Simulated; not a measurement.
```xyz
1
Lattice="7.500 0.000 0.000 0.000 7.500 0.000 0.000 0.000 2.123" Properties=species:S:1:pos:R:3 subject="linear Co chain under tension and compression" method="DFT PBEsol, plane waves, PAW; relaxation of a chain's period (and 2 further levels or steps)" program="unnamed code" settings_of_one_run="cutoff 420 eV, 1×1×35 k-mesh, Fermi-Dirac occupations, smearing width 0.05 eV, collinear spin, starting moments 2 μB" cost="11 runs, 5 min in all on 4 threads of Arm Neoverse V1, shared host (the runs of this entry)" notes="The run is spin-polarised, with a total moment of 2.20 μB a cell (absolute 2.22). Values taken over the cell’s volume include its vacuum. No search over magnetic orders was made; another may lie lower. For the perfect chain only parallel moments were started; its antiparallel and spiral orders were not tested. The lead’s cell of one atom keeps the chain straight and evenly spaced; a zigzag or dimerised form may lie lower." relaxed_cell_length="2.123 Å" conductance_at_period_x_0p88="5.00 G₀" conductance_at_period_x_1p0="3.50 G₀" conductance_at_period_x_1p13="2.50 G₀" conductance_at_period_x_1p3="1.50 G₀" absolute_moment_at_period_x_0p88="1.11 μB" absolute_moment_at_period_x_1p0="2.23 μB" absolute_moment_at_period_x_1p3="2.43 μB"
Co    3.750    3.750    0.000
```

[Logs are printed without paths, hosts, clocks, repeated set-up lines and the standing remarks that a program may print on its own settings, such as how far it seeks lower states.]

[Hosts, paths, dates, database ids (printed as entryN), source tags and the programs' standing remarks are cut or masked in the printed files.]
